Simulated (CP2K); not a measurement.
# Inner-shell spectrum of ethyl formate

Aim: the absorption lines of gas-phase ethyl formate (C K edge), atom by atom, and how they depend on functional, basis and the core-level correction.

Calculated with CP2K 2026.2; linear-response TDDFT with core-valence separation, all-electron GAPW.

**1. The starting structure**

Bond lengths: C1–C2 1.516 Å, C2–O3 1.433 Å, O3–C4 1.356 Å, C4–O5 1.220 Å, C1–H6 1.094 Å, C1–H7 1.095 Å, C1–H8 1.095 Å, C2–H9 1.096 Å, C2–H10 1.096 Å, C4–H11 1.101 Å. Angles: C1–C2–O3 108.2°, C1–C2–H9 109.7°, C1–C2–H10 109.7°, O3–C2–H9 109.7°, O3–C2–H10 109.7°, H9–C2–H10 109.7°, C2–C1–H6 110.9°, C2–C1–H7 110.6°, C2–C1–H8 110.6°, H6–C1–H7 108.8°, H6–C1–H8 108.8°, H7–C1–H8 106.9°, C2–O3–C4 114.0°, O3–C4–O5 126.7°.

**2. Geometry**

The start structure is a rough guess, built from the bonding pattern.

The input, run.inp:

```
&GLOBAL
  PROJECT mol
  RUN_TYPE GEO_OPT
  PRINT_LEVEL LOW
  PREFERRED_DIAG_LIBRARY SCALAPACK
&END GLOBAL
&MOTION
  &GEO_OPT
    OPTIMIZER BFGS
    MAX_ITER 60
    MAX_FORCE 6.0E-4
    MAX_DR 6.0E-3
    RMS_DR 3.0E-3
  &END GEO_OPT
&END MOTION
&FORCE_EVAL
  &DFT
    BASIS_SET_FILE_NAME BASIS_MOLOPT_UZH
    POTENTIAL_FILE_NAME POTENTIAL_UZH
    CHARGE 0
    &MGRID
      CUTOFF 320
      REL_CUTOFF 40
    &END MGRID
    &SCF
      EPS_SCF 1.0E-6
      MAX_SCF 60
    &END SCF
    &XC
      &XC_FUNCTIONAL PBE
      &END XC_FUNCTIONAL
    &END XC
  &END DFT
  &SUBSYS
    &CELL
      ABC 12 12 12
      PERIODIC XYZ
    &END CELL
    &TOPOLOGY
      &CENTER_COORDINATES
      &END CENTER_COORDINATES
    &END TOPOLOGY
    &COORD
      C    -1.579700    0.238100    0.275400
      C    -0.205300   -0.387200    0.136400
      O     0.706900    0.627700   -0.299800
      C     1.980300    0.191500   -0.463100
      O     2.392100   -0.942000   -0.277100
      H    -2.313200   -0.501800    0.607800
      H    -1.557200    1.062400    0.995900
      H    -1.910100    0.659200   -0.679900
      H    -0.239900   -1.195800   -0.602400
      H     0.119500   -0.785200    1.104300
      H     2.606500    1.033100   -0.797400
    &END COORD
    &KIND C
      BASIS_SET TZV2P-MOLOPT-PBE-GTH-q4
      POTENTIAL GTH-PBE-q4
    &END KIND
    &KIND O
      BASIS_SET TZV2P-MOLOPT-PBE-GTH-q6
      POTENTIAL GTH-PBE-q6
    &END KIND
    &KIND H
      BASIS_SET TZV2P-MOLOPT-PBE-GTH-q1
      POTENTIAL GTH-PBE-q1
    &END KIND
  &END SUBSYS
&END FORCE_EVAL
```

The run is started by

```bash
$ OMP_NUM_THREADS=2 cp2k.psmp -i run.inp -o run.out
```

Numbers of over 12 decimals in the logs are rounded to 6 here.

What it wrote:

```text
 [... set-up and first SCF ...]
    16 DIIS/Diag.  0.97E-06    1.3     0.00000068       -52.6846455902  3.06E-13
  *** SCF run converged in    16 steps ***
  Electronic density on regular grids:        -30.0000000287       -0.0000000287
  Core density on regular grids:               29.9999999984       -0.0000000016
  Total charge density on r-space grids:       -0.0000000303
  Total charge density g-space grids:          -0.0000000303
  Overlap energy of the core charge distribution:               2.01192e-06
[...]
Total charge density on r-space grids:        0.0000000587
  Total charge density g-space grids:           0.0000000587
  Overlap energy of the core charge distribution:               1.9247e-06
  Self energy of the core charge distribution:               -131.516304
  Core Hamiltonian energy:                                     39.185047
  Hartree energy:                                              54.003585
  Exchange-correlation energy:                                -14.358851
  Total energy:                                               -52.686521
 ENERGY| Total FORCE_EVAL ( QS ) energy [hartree]            -52.686521
```

The job ended after 2.6 min (2 threads of Arm Neoverse V1, shared host; peak memory 1 GiB; 4.5 min of CPU time).

The optimisation converged. Bond lengths (Å): C1–C2 1.514, C2–O3 1.466, O3–C4 1.351, C4–O5 1.215, C–H 1.098 to 1.106.

**3. C K edge, PBEh(45%), aug-cc-pVDZ**

One atom of each bonding pattern is excited: C1 (bonded to C and 3 H), C2 (bonded to C, O and 2 H) and C4 (bonded to 2 O and H).

The input, run.inp:

```
&GLOBAL
  PROJECT mol
  RUN_TYPE ENERGY
  PRINT_LEVEL LOW
  PREFERRED_DIAG_LIBRARY SCALAPACK
&END GLOBAL
&FORCE_EVAL
  &DFT
    BASIS_SET_FILE_NAME EMSL_BASIS_SETS
    POTENTIAL_FILE_NAME POTENTIAL
    AUTO_BASIS RI_XAS MEDIUM
    CHARGE 0
    &MGRID
      CUTOFF 300
      REL_CUTOFF 50
      NGRIDS 5
    &END MGRID
    &QS
      METHOD GAPW
    &END QS
    &POISSON
      PERIODIC NONE
      PSOLVER WAVELET
    &END POISSON
    &SCF
      SCF_GUESS ATOMIC
      EPS_SCF 1.0E-07
      MAX_SCF 60
    &END SCF
    &XC
      &XC_FUNCTIONAL
        &HYB_GGA_XC_PBEH
          _BETA 0.45
        &END HYB_GGA_XC_PBEH
      &END XC_FUNCTIONAL
      &HF
        FRACTION 0.45
        &MEMORY
          MAX_MEMORY 3600
        &END MEMORY
      &END HF
    &END XC
    &XAS_TDP
      &DONOR_STATES
        DEFINE_EXCITED BY_INDEX
        ATOM_LIST 1 2 4
        STATE_TYPES 1s 1s 1s
        N_SEARCH 5
        LOCALIZE
      &END DONOR_STATES
      TAMM_DANCOFF T
      N_EXCITED 30
      GRID C 150 200
      &KERNEL
        RI_REGION 3
        &XC_FUNCTIONAL
          &HYB_GGA_XC_PBEH
            _BETA 0.45
          &END HYB_GGA_XC_PBEH
        &END XC_FUNCTIONAL
        &EXACT_EXCHANGE
          FRACTION 0.45
        &END EXACT_EXCHANGE
      &END KERNEL
    &END XAS_TDP
    &LOCALIZE
    &END LOCALIZE
  &END DFT
  &SUBSYS
    &CELL
      ABC 13 13 13
      PERIODIC NONE
    &END CELL
    &TOPOLOGY
      &CENTER_COORDINATES
      &END CENTER_COORDINATES
    &END TOPOLOGY
    &COORD
      C    -1.587227    0.252738    0.274342
      C    -0.232093   -0.408387    0.137765
      O     0.713992    0.608262   -0.331800
      C     1.995220    0.202322   -0.465118
      O     2.415201   -0.915602   -0.242695
      H    -2.324428   -0.488871    0.610878
      H    -1.561503    1.068255    1.008512
      H    -1.928279    0.661651   -0.685585
      H    -0.239001   -1.232578   -0.588101
      H     0.139335   -0.803439    1.092852
      H     2.608783    1.055648   -0.811050
    &END COORD
    &KIND C
      BASIS_SET aug-cc-pVDZ
      POTENTIAL ALL
    &END KIND
    &KIND O
      BASIS_SET aug-cc-pVDZ
      POTENTIAL ALL
    &END KIND
    &KIND H
      BASIS_SET aug-cc-pVDZ
      POTENTIAL ALL
    &END KIND
  &END SUBSYS
&END FORCE_EVAL
```

What it wrote:

```text
[banner, memory and clock lines left out]
 [... set-up lines ...]
 [... banner ...]
 TOTAL NUMBERS AND MAXIMUM NUMBERS
  Total number of            - Atomic kinds:                                   3
                             - Atoms:                                         11
                             - Shell sets:                                    70
                             - Shells:                                        75
                             - Primitive Cartesian functions:                127
                             - Cartesian basis functions:                    179
                             - Spherical basis functions:                    169
  Maximum angular momentum of the orbital basis functions:                     2
 SCF PARAMETERS         Density guess:                                    ATOMIC
                        max_scf:                                              60
                        max_scf_history:                                       0
                        max_diis:                                              4
                        eps_scf:                                        1.00E-07
                        eps_scf_history:                                0.00E+00
                        eps_diis:                                       1.00E-01
                        eps_eigval:                                     1.00E-05
                        level_shift [a.u.]:                             0.000000
                        Mixing method:                           DIRECT_P_MIXING
                        No outer SCF
 Extrapolation method: initial_guess
 Number of electrons:                                                         40
 Number of occupied orbitals:                                                 20
 Number of molecular orbitals:                                                20
 Number of orbital functions:                                                169
 Number of independent orbital functions:                                    169
 SCF WAVEFUNCTION OPTIMIZATION
  Step     Update method      Time    Convergence         Total energy    Change
     1 P_Mix/Diag. 0.40E+00   12.3     0.48512656      -269.1935696413 -2.69E+02
     2 P_Mix/Diag. 0.40E+00    3.1     0.29730938      -268.5921903212  6.01E-01
     3 P_Mix/Diag. 0.40E+00    3.1     0.18393000      -268.3409351246  2.51E-01
     4 P_Mix/Diag. 0.40E+00    3.3     0.11499832      -268.2317542673  1.09E-01
     5 P_Mix/Diag. 0.40E+00    3.2     0.07136066      -268.1816701595  5.01E-02
     6 DIIS/Diag.  0.50E-02    3.4     0.04657996      -268.1573426829  2.43E-02
     7 DIIS/Diag.  0.13E-02    3.1     0.00055455      -268.1293879032  2.80E-02
     8 DIIS/Diag.  0.90E-03    3.0     0.00080980      -268.1293914746 -3.57E-06
     9 DIIS/Diag.  0.10E-02    2.9     0.00043080      -268.1293933513 -1.88E-06
    10 DIIS/Diag.  0.37E-03    2.9     0.00013825      -268.1293936852 -3.34E-07
    11 DIIS/Diag.  0.54E-04    2.8     0.00002717      -268.1293937463 -6.11E-08
    12 DIIS/Diag.  0.22E-04    2.9     0.00000980      -268.1293937499 -3.62E-09
    13 DIIS/Diag.  0.11E-04    2.9     0.00000472      -268.1293937503 -3.47E-10
    14 DIIS/Diag.  0.45E-05    2.9     0.00000182      -268.1293937503 -5.62E-11
    15 DIIS/Diag.  0.95E-06    2.9     0.00000044      -268.1293937503 -8.58E-12
    16 DIIS/Diag.  0.36E-06    2.9     0.00000014      -268.1293937503 -5.12E-13
    17 DIIS/Diag.  0.12E-06    2.9     0.00000005      -268.1293937503  1.71E-13
  *** SCF run converged in    17 steps ***
  Electronic density on regular grids:        -30.6863084330        9.3136915670
  Core density on regular grids:               40.0000000000       -0.0000000000
  Hard and soft densities (Lebedev):         -189.0910779701     -179.7773858932
  Total Rho_soft + Rho1_hard - Rho1_soft      -40.0000005100
  Total charge density (r-space):              -0.0000005100
  Total Rho_soft + Rho0_soft (g-space):        -0.0000005855
  Overlap energy of the core charge distribution:               5.94384e-06
  Self energy of the core charge distribution:               -241.621324
  Core Hamiltonian energy:                                    -32.098114
  Hartree energy:                                              81.259088
  Exchange-correlation energy:                                 -8.729673
  Hartree-Fock Exchange energy:                               -15.337053
  GAPW| Exc from hard and soft atomic rho1:                   -11.296682
  GAPW| local Eh = 1 center integrals:                        -40.305641
  Total energy:                                              -268.129394
  !===========================================================================!
  !                              XAS TDP                                      !
  !    Starting TDDFPT driven X-rays absorption spectroscopy calculations     !
  !===========================================================================!
  # Create and initialize the XAS_TDP environment
 LOCALIZE| The spread relative to a set of orbitals is computed
 LOCALIZE| Orbitals to be localized: Those with index between          1 and        5
 LOCALIZE| Spread defined by the Berry phase operator
 LOCALIZE| Optimal unitary transformation generated by Jacobi algorithm
  XAS_TDP| Reference calculation: Restricted Closed-Shell Kohn-Sham
  XAS_TDP| Tamm-Dancoff Approximation (TDA): On
  XAS_TDP| Transition Dipole Representation: VELOCITY
  XAS_TDP| EPS_PGF_XAS: 1.0E-05 (= EPS_PGF_ORB)
  XAS_TDP| EPS_FILTER: 1.0E-10
  XAS_TDP| Radial Grid(s) Info: Kind,  na,  nr
                                   C, 150, 200
  XAS_TDP| RI Region's Radius:  3.00 Ang
  XAS_TDP| XC Kernel Functional(s) used for the kernel:
 [... set-up lines ...]
  XAS_TDP| Exact Exchange Kernel: Yes
  EXACT_EXCHANGE| Scale: 0.450
  EXACT_EXCHANGE| Potential : Coulomb
  EXACT_EXCHANGE| EPS_SCREENING: 1.0E-08
  XAS_TDP| Overlap matrix occupation:  1.00
  # Localizing core orbitals for better identification
    Spread Functional     sum_in -w_i ln(|z_in|^2)    sum_in w_i(1-|z_in|^2)
                          sum_in w_i(1-|z_in|^2)/n
    Initial Spread (Berry) :                 0.4022957351        0.4019166481
                                             0.0803833296
    Localization by iterative Jacobi rotation
    Localization  for spin   1 converged in      1 iterations
    Spread Functional     sum_in -w_i ln(|z_in|^2)    sum_in w_i(1-|z_in|^2)
                          sum_in w_i(1-|z_in|^2)/n
    Total Spread (Berry) :                   0.4021658640        0.4017870546
                                             0.0803574109
  # Diagonalize localized MOs wrt the KS matrix in the subspace of each excited
    atom for better donor state identification.
  # Assign the relevant subset of the    5  lowest energy MOs to excited atoms
                    Associated    Associated        Distance to   MO spread (Ang^2)
  Spin  MO index    atom index     atom kind    MO center (Ang)   -w_i ln(|z_ij|^2)
     1         3             4             C          1.152E-04           2.755E-02
     1         4             2             C          1.011E-04           2.755E-02
     1         5             1             C          7.472E-06           2.757E-02
  # Integrating the xc kernel on the atomic grids ...
      Excited atom, natoms in RI_REGION:
                 1                    8
                 2                   10
                 4                    7
  # Computing the RI 3-center Coulomb integrals ...
  # Computing the RI 3-center Exchange integrals for batch    1(/   2) of 2 atoms of kind: C
  # Start of calculations for donor state of type 1s for atom   2 of kind C
    The following localized MO(s) have been associated with the donor state(s)
    based on the overlap with the components of a minimal STO basis:
                                             Spin   MO index     overlap(sum)
                                                1          4          0.99235
    The next best overlap for spin 1 is 0.00000 for MO with index    1
    Mulliken population analysis retricted to the associated MO(s) yields:
                                                  Spin  MO index     charge
                                                     1         4      0.992
    Calculations done:
    First singlet XAS excitation energy (eV):                285.266624
  # Start of calculations for donor state of type 1s for atom   4 of kind C
    The following localized MO(s) have been associated with the donor state(s)
    based on the overlap with the components of a minimal STO basis:
                                             Spin   MO index     overlap(sum)
                                                1          3          1.00042
    The next best overlap for spin 1 is 0.00000 for MO with index    1
    Mulliken population analysis retricted to the associated MO(s) yields:
                                                  Spin  MO index     charge
                                                     1         3      1.001
    Calculations done:
    First singlet XAS excitation energy (eV):                283.286306
  # Computing the RI 3-center Exchange integrals for batch    2(/   2) of 1 atoms of kind: C
  # Start of calculations for donor state of type 1s for atom   1 of kind C
    The following localized MO(s) have been associated with the donor state(s)
    based on the overlap with the components of a minimal STO basis:
                                             Spin   MO index     overlap(sum)
                                                1          5          0.99085
    The next best overlap for spin 1 is 0.00000 for MO with index    1
    Mulliken population analysis retricted to the associated MO(s) yields:
                                                  Spin  MO index     charge
                                                     1         5      0.991
    Calculations done:
    First singlet XAS excitation energy (eV):                283.812373
  !===========================================================================!
  !     End of TDDFPT driven X-rays absorption spectroscopy calculations      !
  !===========================================================================!
 ENERGY| Total FORCE_EVAL ( QS ) energy [hartree]           -268.129394
```

Elapsed: 74 s, on 2 threads; peak memory 1.7 GiB.

169 basis functions. The leading line of an atom is its first one with 35 % of the strongest within 2.5 eV of its lowest line over the strength cut. The first lines with a strength over 0.0015, states within 0.01 eV together:

```csv
atom,energy (eV),states,"strength, one atom"
C1 (bonded to C and 3 H),283.81,1,0.0062
,284.58,1,0.0207
,284.61,1,0.0191
,284.97,1,0.0019
,285.62,1,0.0032
,285.93,1,0.0038
,286.20,1,0.0033
"C2 (bonded to C, O and 2 H)",285.27,1,0.0559
,285.66,1,0.0096
,285.75,1,0.0052
,286.37,1,0.0174
,287.62,1,0.0063
,288.01,1,0.0070
,288.25,1,0.0020
C4 (bonded to 2 O and H),283.29,1,0.0744
,287.74,1,0.0165
,288.98,1,0.0026
,289.04,1,0.0020
,289.22,1,0.0025
,289.84,1,0.0038
,289.94,1,0.0034
```

On this uncorrected scale the thresholds (GW2X ionisation energy less its shift, from the run below) lie at C1 286.0, C2 287.7 and C4 289.7 eV; lines above them are discretised continuum.

Broadened with Gaussians of full width 0.5 eV, alike atoms added (oscillator strength per eV; rows of zeros left out):

```csv
E (eV),sum,C1,C2,C4
282.75,0.006,0.000,0.000,0.006
283.00,0.057,0.000,0.000,0.057
283.25,0.138,0.000,0.000,0.137
283.50,0.088,0.004,0.000,0.084
283.75,0.024,0.011,0.000,0.013
284.00,0.010,0.009,0.000,0.001
284.25,0.021,0.021,0.000,0.000
284.50,0.068,0.068,0.000,0.000
284.75,0.066,0.060,0.006,0.000
285.00,0.066,0.018,0.048,0.000
285.25,0.113,0.005,0.108,0.000
285.50,0.083,0.007,0.076,0.000
285.75,0.046,0.012,0.034,0.000
286.00,0.030,0.013,0.017,0.000
286.25,0.038,0.009,0.029,0.000
286.50,0.036,0.007,0.028,0.000
286.75,0.034,0.025,0.009,0.000
287.00,0.063,0.060,0.003,0.000
287.25,0.060,0.052,0.005,0.002
287.50,0.048,0.019,0.013,0.016
287.75,0.069,0.021,0.017,0.031
288.00,0.075,0.041,0.019,0.015
288.25,0.064,0.033,0.028,0.003
288.50,0.078,0.017,0.059,0.003
288.75,0.076,0.012,0.059,0.005
289.00,0.053,0.013,0.029,0.011
289.25,0.030,0.009,0.012,0.009
289.50,0.015,0.005,0.004,0.006
289.75,0.022,0.003,0.004,0.015
290.00,0.029,0.002,0.007,0.020
290.25,0.028,0.001,0.012,0.015
290.50,0.047,0.000,0.028,0.019
290.75,0.055,0.003,0.031,0.021
291.00,0.041,0.009,0.015,0.016
291.25,0.031,0.009,0.006,0.016
291.50,0.047,0.007,0.003,0.038
291.75,0.040,0.006,0.001,0.032
```

[end of part 1 of 3]

[Banner, clock and machine lines of the logs are left out without a mark of their own.]

[Logs are printed without paths, hosts, clocks, repeated set-up lines and the standing remarks that a program may print on its own settings, such as how far it seeks lower states.]

[Hosts, paths, dates, database ids (printed as entryN), source tags and the programs' standing remarks are cut or masked in the printed files.]
